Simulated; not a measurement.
## Cd chain started as a zigzag under tension and compression

Does stretching change the magnetism or the channel count of the Cd chain started as a zigzag?

Main program and level: unnamed code; DFT PBE, plane waves, PAW; relaxation of a chain's period, in the first sound run; inputs show where later runs differ.

### 1. Starting point

The cell holds 2 atoms: 2 Cd. Its edges and angles: a = 9.000 Å, b = 7.500 Å, c = 4.831 Å, α = 90.0°, β = 90.0°, γ = 90.0°. Vacuum lies along a and b. The structure's axis is c.

### 2. Relaxing the period

Band widths follow the bond lengths, so the chain is relaxed first. The atoms and the third cell vector are free; the box across stays fixed as vacuum. Moments are seeded so that a magnetic state can form if it lies lower. A Fermi-Dirac smearing is set since the result may be a metal. The pressure printed is a third of the stress's trace over the whole box, vacuum included; only the stress along the axis is relaxed.

Input file input.yaml:

```yaml
crystal:
  lattice:
    - [9.0, 0.0, 0.0]
    - [0.0, 7.5, 0.0]
    - [0.0, 0.0, 4.8314892281]
  atoms:
    - { symbol: Cd, position: [0.428640322, 0.5, 0.0], spin: 0.5 }
    - { symbol: Cd, position: [0.571359678, 0.5, 0.5], spin: 0.5 }
magnetization:
  spin_polarized: true
kpoints:
  mp_grid: { grid: [1, 1, 17] }
scf:
  occupations: { method: fermi_dirac, width: 0.05 }
hamiltonian:
  xc: pbe
relax:
  cell: { fix: [a, b, alpha, beta, gamma] }
  max_steps: 60
```

Launch:

```console
> dft run input.yaml --threads 4 --pin off --max-ram 8192MiB --backend cpu --events-out ev --progress --plain --runs-dir out
```

Numbers of over 12 decimals in the logs are rounded to 6 here.

Output:

```text
Engine: dft, aarch64-unknown-linux-gnu
Pseudopotentials: kind: paw
Pseudopotential: Cd, paw, valence charge 20, recommended cutoff 420 eV (normal), Cd.paw
Functional definition: PBE
  parameter kappa = 0.804
  parameter beta = 0.066725
  exchange = pbe_x(kappa = kappa, mu = beta*pi^2/3)
  correlation = pbe_c(beta = beta)
Crystal: 2 atoms, lattice volume = 326.126 Å³
Basis set: ecut = 420 eV, 6367 PW (Γ), exchange–correlation on 128×108×72 points (8 copies of the dense FFT grid, shifted against one another)
Bands: 25, of which v1, the nominal top of the filled ones, is band 20 counted from 1 (19 counted from 0)
Symmetry: 8 space group operations
Space group: Pmma (ITA 51), of the structure as read, at distance tolerance 6.9e-5 Å
Magnetic group: BNS 51.289 (UNI 387), of the structure as read, at distance tolerance 6.9e-5 Å
k-points: 9 of 17
Non-local potential: Cd, projectors of the file, l = 0: 3, l = 1: 2, l = 2: 2, l = 3: 1
PAW form: soft (Blöchl's): semilocal exchange-correlation on the pseudo side does not see the compensation charge
PAW one-centre angular grid: Cd, 590 points (default); XC on 64 Gauss nodes
Initial density: superposition of atomic densities (neutral atoms: chi_scale 0, normalization atom)
Starting moments: Σ|m| = 1 μB on 2 of 2 sites
Initial wavefunctions: pseudopotential atomic-orbital guess
Functional: x = pbe(κ = 0.804, μ = 0.219515), c = pbe(β = 0.066725)
iter 1 solved again at ethr=2.34e-4 eV; its pass at ethr=3.10e-3 eV (dr2=9.35e-2 eV) is discarded
SCF iter   1: F=—  HF=-16507.287310 eV  |F-HF|=—  |Δ(HF+E_count)|=         —  Δρ=1.36e-2 (↑1.36e-2 ↓1.04e-2)  dr2=1.01e-1  dr2_m=4.22e-1  M=0.000 μB ∫|m|=0.064 μB  β_m=0.30  ethr=2.34e-4  ⟨swp⟩=1.0  Hψ=2679  notcnv=0
preconditioner: auto → Resta (q_TF=auto, 1.923 Å⁻¹)  ε∞=2.0  [insulator: Δε(μ)=0.926 eV  Ē_g=10.045 eV  σ=0.050 eV  W_gap=1.00  n_scr=42 (ndim 8)  ℏωp=10.1 eV  f_vac=0.722  D(μ)=0.00/eV (n_scr^D=0)  ε∞_Penn≈2.0  vacuum switching on, ρ_ref=7.3e-3 e/Å³]
spin=Collinear: Resta preconditioning applied to the charge; magnetization (m = ρ↑ − ρ↓) channel mixes plain (no charge-response kernel on spin).
SCF iter   2: F=—  HF=-16507.312943 eV  |F-HF|=—  |Δ(HF+E_count)|=   2.56e-2  Δρ=9.18e-3 (↑9.18e-3 ↓8.02e-3)  dr2=3.73e-2  dr2_m=2.16e-1  M=0.000 μB ∫|m|=0.045 μB  β_m=0.30  ethr=2.34e-4  ⟨swp⟩=2.0  Hψ=602  notcnv=0
SCF iter   3: F=—  HF=-16507.329094 eV  |F-HF|=—  |Δ(HF+E_count)|=   1.62e-2  Δρ=6.37e-3 (↑5.78e-3 ↓6.37e-3)  dr2=5.20e-3  dr2_m=1.09e-1  M=0.000 μB ∫|m|=0.034 μB  β_m=0.30  ethr=9.32e-5  ⟨swp⟩=2.0  Hψ=753  notcnv=0
SCF iter   4: F=—  HF=-16507.339200 eV  |F-HF|=—  |Δ(HF+E_count)|=   1.01e-2  Δρ=4.39e-3 (↑4.39e-3 ↓4.25e-3)  dr2=1.67e-4  dr2_m=5.57e-2  M=0.000 μB ∫|m|=0.025 μB  β_m=0.30  ethr=1.30e-5  ⟨swp⟩=2.5  Hψ=838  notcnv=0
SCF iter   5: F=—  HF=-16507.344380 eV  |F-HF|=—  |Δ(HF+E_count)|=   5.18e-3  Δρ=3.09e-3 (↑3.08e-3 ↓3.09e-3)  dr2=3.99e-5  dr2_m=2.84e-2  M=0.000 μB ∫|m|=0.018 μB  β_m=0.30  ethr=4.19e-7  ⟨swp⟩=2.0  Hψ=666  notcnv=0
SCF iter   6: F=—  HF=-16507.346968 eV  |F-HF|=—  |Δ(HF+E_count)|=   2.59e-3  Δρ=2.20e-3 (↑2.20e-3 ↓2.20e-3)  dr2=6.02e-6  dr2_m=1.45e-2  M=0.000 μB ∫|m|=0.013 μB  β_m=0.30  ethr=9.98e-8  ⟨swp⟩=2.1  Hψ=713  notcnv=0
SCF iter   7: F=—  HF=-16507.348281 eV  |F-HF|=—  |Δ(HF+E_count)|=   1.31e-3  Δρ=1.58e-3 (↑1.57e-3 ↓1.58e-3)  dr2=1.65e-7  dr2_m=7.42e-3  M=0.000 μB ∫|m|=0.010 μB  β_m=0.30  ethr=1.51e-8  ⟨swp⟩=2.1  Hψ=828  notcnv=0
Mixer restart at iter 7: flushing history
spin-set hold released at iteration 7 (site moments contracting): the magnetisation degrees of freedom join the quasi-Newton model from the next iteration; the mixer history was flushed
SCF iter   8: F=—  HF=-16507.348944 eV  |F-HF|=—  |Δ(HF+E_count)|=   6.63e-4  Δρ=1.13e-3 (↑1.13e-3 ↓1.13e-3)  dr2=6.20e-8  dr2_m=3.80e-3  M=0.000 μB ∫|m|=0.007 μB  β_m=0.65  ethr=4.11e-10  ⟨swp⟩=3.0  Hψ=1026  notcnv=0
SCF iter   9: F=—  HF=-16507.349629 eV  |F-HF|=—  |Δ(HF+E_count)|=   6.85e-4  Δρ=1.26e-5 (↑1.10e-5 ↓1.26e-5)  dr2=1.40e-8  dr2_m=4.15e-7  M=-0.000 μB ∫|m|=0.000 μB  β_m=0.82  ethr=1.55e-10  ⟨swp⟩=4.0  Hψ=1310  notcnv=0
SCF iter  10: F=—  HF=-16507.349630 eV  |F-HF|=—  |Δ(HF+E_count)|=   7.08e-7  Δρ=4.15e-6 (↑4.15e-6 ↓2.58e-6)  dr2=8.93e-9  dr2_m=3.28e-8  M=-0.000 μB ∫|m|=0.000 μB  β_m=0.91  ethr=3.51e-11  ⟨swp⟩=4.0  Hψ=1354  notcnv=0
SCF iter  11: F=—  HF=-16507.349630 eV  |F-HF|=—  |Δ(HF+E_count)|=   4.54e-8  Δρ=1.67e-6 (↑1.44e-6 ↓1.67e-6)  dr2=2.24e-8  dr2_m=6.53e-11  M=-0.000 μB ∫|m|=0.000 μB  β_m=0.70  ethr=2.23e-11  ⟨swp⟩=3.5  Hψ=1266  notcnv=0
SCF iter  12: F=-16507.349630 eV  HF=-16507.349630 eV  |F-HF|=4.73e-11  |Δ(HF+E_count)|=   8.45e-9  Δρ=6.29e-8 (↑6.29e-8 ↓6.00e-8)  dr2=2.66e-12  dr2_m=1.10e-11  M=0.000 μB ∫|m|=0.000 μB  ethr=2.23e-11  ⟨swp⟩=3.0  Hψ=1242  notcnv=0
WARN: the starting moments were not kept: the SCF closed with an absolute magnetisation of 3.3e-6 μB, where they sum to 1 μB in size (2 sites). That is at most 0.1 of that sum. Measured as dr2_m measures the in/out step, that magnetisation stands 6.7e-13 eV from none, at or under the dr2_threshold of 1.0e-7 eV: it is no larger than a step whose dr2_m would equal this threshold. The system may hold no moment; this SCF [...]
SCF 1 converged in 12 iterations: F = -16507.349630 eV  dr2 = 2.66e-12
  greatest PAW one-centre occupation: 1.000 electrons in one spin orbital (limit 2), on the Cd atom at site 1 (counted from 0), in its partial waves of l = 0
relax step   1: F+E_penalty+E_count = -16507.34962981 eV  Δ(F+E_penalty+E_count) = +0.000e0 eV  max|allowed force component| = 6.474e-1 eV/Å  Δτ_max = 0.0000 Å  P = +0.697 GPa  Ω = 326.126 Å³  fix = [a, b, alpha, beta, gamma]  reactions: a +0.503, b -0.149 GPa  (12 SCF iters, dr2 threshold 1.00e-7 eV, accepted)
Crystal: 2 atoms, lattice volume = 334.626 Å³
Basis set: ecut = 420 eV, 6539 PW (Γ), exchange–correlation on 128×108×72 points (8 copies of the dense FFT grid, shifted against one another)
Initial density: handed on by an earlier stage of this run
Starting moments: Σ|m| = 1 μB on 2 of 2 sites; this step starts from the density that it was given
Initial wavefunctions: those handed on with the density
iter 1 solved again at ethr=1.63e-5 eV; its pass at ethr=3.10e-3 eV (dr2=6.51e-3 eV) is discarded
SCF iter   1: F=—  HF=-16507.507606 eV  |F-HF|=—  |Δ(HF+E_count)|=         —  Δρ=2.79e-3 (↑2.79e-3 ↓2.64e-3)  dr2=7.05e-3  dr2_m=2.11e-2  M=0.000 μB ∫|m|=0.030 μB  β_m=0.30  ethr=1.63e-5  ⟨swp⟩=2.5  Hψ=2714  notcnv=0
[...]
relax step   8: F+E_penalty+E_count = -16507.60791318 eV  Δ(F+E_penalty+E_count) = -4.907e-4 eV  max|allowed force component| = 8.319e-4 eV/Å  Δτ_max = 0.0374 Å  P = -0.029 GPa  Ω = 368.450 Å³  energy of the carried Pulay correction = -2.005e-3 eV  fix = [a, b, alpha, beta, gamma]  reactions: a +0.054, b -0.153 GPa  (8 SCF iters, accepted)
relax step   9: F+E_penalty+E_count = -16507.60786591 eV  Δ(F+E_penalty+E_count) = +4.727e-5 eV  max|allowed force component| = 3.552e-4 eV/Å  Δτ_max = 0.0254 Å  P = -0.038 GPa  Ω = 371.546 Å³  energy of the carried Pulay correction = -2.138e-3 eV  fix = [a, b, alpha, beta, gamma]  reactions: a +0.047, b -0.153 GPa  (8 SCF iters, accepted)
relax step  10: F+E_penalty+E_count = -16507.61329414 eV  Δ(F+E_penalty+E_count) = -5.428e-3 eV  max|allowed force component| = 6.019e-4 eV/Å  Δτ_max = 0.0000 Å  P = -0.008 GPa  Ω = 371.546 Å³  fix = [a, b, alpha, beta, gamma]  reactions: a +0.051, b -0.149 GPa  stress off target by 7.22e-2 GPa on what of the cell is left free  SCF on the basis re-selected at this cell (its energy is not comparable with the rows above)  (6 SCF iters)
relax step  11: F+E_penalty+E_count = -16507.61833980 eV  Δ(F+E_penalty+E_count) = -5.046e-3 eV  max|allowed force component| = 2.580e-3 eV/Å  Δτ_max = 0.0906 Å  P = -0.011 GPa  Ω = 382.831 Å³  energy of the carried Pulay correction = -4.906e-4 eV  fix = [a, b, alpha, beta, gamma]  reactions: a +0.033, b -0.143 GPa  (8 SCF iters, dr2 threshold 1.30e-8 eV, accepted)
relax step  12: F+E_penalty+E_count = -16507.62540296 eV  Δ(F+E_penalty+E_count) = -7.063e-3 eV  max|allowed force component| = 1.007e-2 eV/Å  Δτ_max = 0.1180 Å  P = -0.027 GPa  Ω = 398.717 Å³  energy of the carried Pulay correction = -1.141e-3 eV  fix = [a, b, alpha, beta, gamma]  reactions: a +0.011, b -0.137 GPa  (8 SCF iters, dr2 threshold 1.43e-8 eV, accepted)
relax step  13: F+E_penalty+E_count = -16507.62939997 eV  Δ(F+E_penalty+E_count) = -3.997e-3 eV  max|allowed force component| = 9.845e-3 eV/Å  Δτ_max = 0.1418 Å  P = -0.053 GPa  Ω = 414.623 Å³  energy of the carried Pulay correction = -1.750e-3 eV  fix = [a, b, alpha, beta, gamma]  reactions: a -0.005, b -0.134 GPa  (9 SCF iters, dr2 threshold 6.34e-9 eV, accepted)
relax step  14: F+E_penalty+E_count = -16507.62970245 eV  Δ(F+E_penalty+E_count) = -3.025e-4 eV  max|allowed force component| = 6.105e-3 eV/Å  Δτ_max = 0.0423 Å  P = -0.055 GPa  Ω = 416.771 Å³  energy of the carried Pulay correction = -1.829e-3 eV  fix = [a, b, alpha, beta, gamma]  reactions: a -0.007, b -0.133 GPa  (8 SCF iters, accepted)
Basis set: ecut = 420 eV, 8147 PW (Γ), exchange–correlation on 128×108×90 points (8 copies of the dense FFT grid, shifted against one another)
iter 1 solved again at ethr=1.15e-6 eV; its pass at ethr=3.10e-3 eV (dr2=4.59e-4 eV) is discarded
SCF iter   1: F=—  HF=-16507.632824 eV  |F-HF|=—  |Δ(HF+E_count)|=         —  Δρ=3.71e-5 (↑3.71e-5 ↓3.71e-5)  dr2=2.70e-6  dr2_m=5.23e-12  M=-0.000 μB ∫|m|=0.000 μB  β_m=0.30  ethr=1.15e-6  ⟨swp⟩=3.1  Hψ=3136  notcnv=0
preconditioner: auto → Resta (q_TF=auto, 1.846 Å⁻¹)  ε∞=1.8  [insulator: Δε(μ)=1.316 eV  Ē_g=9.786 eV  σ=0.050 eV  W_gap=1.00  n_scr=42 (ndim 8)  ℏωp=8.9 eV  f_vac=0.744  D(μ)=0.00/eV (n_scr^D=0)  ε∞_Penn≈1.8  vacuum switching on, ρ_ref=6.9e-3 e/Å³]
spin=Collinear: Resta preconditioning applied to the charge; magnetization (m = ρ↑ − ρ↓) channel mixes plain (no charge-response kernel on spin).
SCF iter   2: F=—  HF=-16507.632805 eV  |F-HF|=—  |Δ(HF+E_count)|=   1.88e-5  Δρ=2.62e-5 (↑2.62e-5 ↓2.62e-5)  dr2=1.29e-6  dr2_m=3.47e-12  M=-0.000 μB ∫|m|=0.000 μB  β_m=0.63  ethr=6.75e-9  ⟨swp⟩=2.1  Hψ=676  notcnv=0
SCF iter   3: F=—  HF=-16507.632820 eV  |F-HF|=—  |Δ(HF+E_count)|=   1.51e-5  Δρ=2.43e-6 (↑2.43e-6 ↓2.42e-6)  dr2=4.53e-8  dr2_m=3.97e-13  M=-0.000 μB ∫|m|=0.000 μB  β_m=0.56  ethr=3.22e-9  ⟨swp⟩=2.0  Hψ=666  notcnv=0
SCF iter   4: F=—  HF=-16507.632820 eV  |F-HF|=—  |Δ(HF+E_count)|=   3.99e-8  Δρ=4.16e-7 (↑4.15e-7 ↓4.16e-7)  dr2=9.39e-10  dr2_m=1.90e-13  M=-0.000 μB ∫|m|=0.000 μB  β_m=0.78  ethr=1.13e-10  ⟨swp⟩=2.0  Hψ=692  notcnv=0
SCF iter   5: F=-16507.632820 eV  HF=-16507.632820 eV  |F-HF|=4.73e-10  |Δ(HF+E_count)|=   3.66e-7  Δρ=4.71e-8 (↑4.71e-8 ↓4.66e-8)  dr2=1.72e-11  dr2_m=3.15e-14  M=-0.000 μB ∫|m|=0.000 μB  ethr=1.00e-12  ⟨swp⟩=4.1  Hψ=2093  notcnv=0
the starting moments were not kept: the SCF closed with an absolute magnetisation of 4.5e-7 μB, where they sum to 1 μB in size (2 sites). That is at most 0.1 of that sum. Measured as dr2_m measures the in/out step, that magnetisation stands 9.4e-15 eV from none, at or under the dr2_threshold of 2.0e-11 eV: it is no larger than a step whose dr2_m would equal this threshold.
SCF 15 converged in 5 iterations: F = -16507.632820 eV  dr2 = 1.72e-11
relax step  15: F+E_penalty+E_count = -16507.63282039 eV  Δ(F+E_penalty+E_count) = -3.118e-3 eV  max|allowed force component| = 6.273e-3 eV/Å  Δτ_max = 0.0000 Å  P = -0.042 GPa  Ω = 416.771 Å³  fix = [a, b, alpha, beta, gamma]  reactions: a -0.006, b -0.132 GPa  stress off target by 1.14e-2 GPa on what of the cell is left free  SCF on the basis re-selected at this cell (its energy is not comparable with the rows above)  (5 SCF iters)
basis re-selected at this cell: Δ(F+E_penalty+E_count) = -3.118e-3 eV, ΔP = +0.013 GPa vs the last step (what re-selecting the basis moved, of the pressure what is left beyond the Pulay correction that the steps carried, after the strain that the cell walked since its last selection, with what the two solves' SCF thresholds leave and, on support functions, any second-order correction that the steps lacked; it is no measure of the basis error at this ecutwfc). The dense FFT grid was sized anew with the basis: this SCF ran on 64×54×45 points, the steps before it on 64×54×40, so part of this shift can come from that change (see relax.cell in the input reference). [rest of the remark cut]
SCF converged after 5 iterations
Magnetization: -0.0000 μB (20.0000 up, 20.0000 down)
Absolute magnetization: 0.0000 μB (∫|ρ↑−ρ↓|, with the PAW one-centre terms)
Spin contamination: 0.0000 ħ² per cell (⟨S²⟩ above its minimum at these occupations)
Per-site moments (μB) at R_I (Å): [(2.6372883640614095e-9, 1.323632), (2.6372881579517897e-9, 1.323632)]
Free energy (F): -16507.632820 eV
Harris-Foulkes:  -16507.632820 eV  (|F-HF|=4.73e-10)
Internal energy: -16507.632820 eV  (E = F + TS)
E sigma→0 (E₀):  -16507.632820 eV
Entropy (-TS):   -0.000001 eV (-0.000 meV/atom)
Fermi energy:    -1.232775 eV
--- Per-component energies (eV) ---
  E_band       = -1411.825160
  E_kinetic    = 1010.405958
  E_local      = -13656.377700  (includes V_loc(G=0)·N_el)
  E_nonlocal   = 63.459946
  E_hartree    = 6345.540583
  E_xc         = -351.155774
  E_vxc        = -439.666573  (∫ρ·V_xc dr)
  E_paw        = -8165.898814  (= ΣΔE_a)
  E_vpaw       = -1080.728135  (= ΣTr[D̂ρ^β])
  E_aug_tail   = 0.000027  (compensation charges beyond the density's cutoff)
  E_ewald      = -1753.607047
  E_smearing   = -0.000001  (= −TS)
  E_closure    = -0.000000  (closes the sum)
  Σ components = -16507.632820   (vs F -16507.632820, Δ=0.00e0)
--- Forces (eV/Å), atoms counted from 1 ---
  atom   1  Cd     0.00627278     0.00000000     0.00000000
  atom   2  Cd    -0.00627278    -0.00000000    -0.00000000
  max |Σ_I F_I| component: 7.83e-28 eV/Å
--- Stress (GPa, compression-positive) ---
       -0.005788      -0.000000       0.000000
       -0.000000      -0.131719      -0.000000
        0.000000      -0.000000       0.011376
  P = ⅓ Tr σ = -0.0420 GPa (-0.420 kbar)
--- Relaxed structure (13 steps of the walk, 12 accepted, 2 SCFs on fresh bases) ---
  F+E_penalty+E_count = -16507.63282039 eV   max|allowed force component| = 6.273e-3 eV/Å   (the final SCF, on the basis selected at the relaxed cell)
  cell:  # Å, volume = 416.7711 Å³
    - [9.0, 0, 0]
    - [0, 7.5, 0]
    - [0, 0, 6.174386]
  atoms:
    - { symbol: Cd, position: [0.451387, 0.500000, 0] }
    - { symbol: Cd, position: [0.548613, 0.500000, 0.500000] }
```

Wall time 37 s (4 threads of Arm Neoverse V2, shared host); peak memory 0.71 GiB; 2.4 min of CPU time.

Relaxation path:

```csv
step,energy less that of the first step (eV),largest force component (eV/Å),pressure (GPa),volume (Å³)
1,0.0000,0.6474,0.70,326.13
2,-0.1665,0.3134,0.31,334.63
3,-0.2324,0.1286,0.12,340.74
4,-0.2507,0.0430,-0.05,354.68
5,-0.2564,0.0066,0.00,357.85
6,-0.2578,0.0028,-0.02,364.08
7,-0.2564,0.0072,-0.07,378.02
8,-0.2583,0.0008,-0.03,368.45
9,-0.2582,0.0004,-0.04,371.55
10*,-0.2637,0.0006,-0.01,371.55
11,-0.2687,0.0026,-0.01,382.83
12,-0.2758,0.0101,-0.03,398.72
13,-0.2798,0.0098,-0.05,414.62
14,-0.2801,0.0061,-0.05,416.77
15*,-0.2832,0.0063,-0.04,416.77
```

Relaxation steps marked * repeat the geometry before them on a plane-wave basis chosen anew for their cell, so energy and pressure can jump there. Relaxation step 7 was tried and not accepted.

Forces are held to the 8 operations that the run works with; a distortion that breaks them can't arise in this run.

```csv
cell as run,before,after,change
c (Å),4.831,6.174,+27.8 %
```

The atoms that moved most (Å, along periodic axes as changes of fractional coordinates times the final cell, across vacuum about the mean position):

```csv
atom,dx,dy,dz,length
Cd1,0.205,0.000,0.000,0.205
Cd2,-0.205,0.000,0.000,0.205
```

The relaxed structure:

```xyz
2
Lattice="9.0000 0.0000 0.0000 0.0000 7.5000 0.0000 0.0000 0.0000 6.1744" Properties=species:S:1:pos:R:3
Cd    4.0625    3.7500    0.0000
Cd    4.9375    3.7500    3.0872
```

Numbers from this step:

* cell length along the wire: 6.174 Å

The cell's length comes to 6.174 Å with no moment. That is +28 % against the start, more than a small adjustment.

[end of part 1 of 4]

[Logs are printed without paths, hosts, clocks, repeated set-up lines and the standing remarks that a program may print on its own settings, such as how far it seeks lower states.]

[Hosts, paths, dates, database ids (printed as entryN), source tags and the programs' standing remarks are cut or masked in the printed files.]
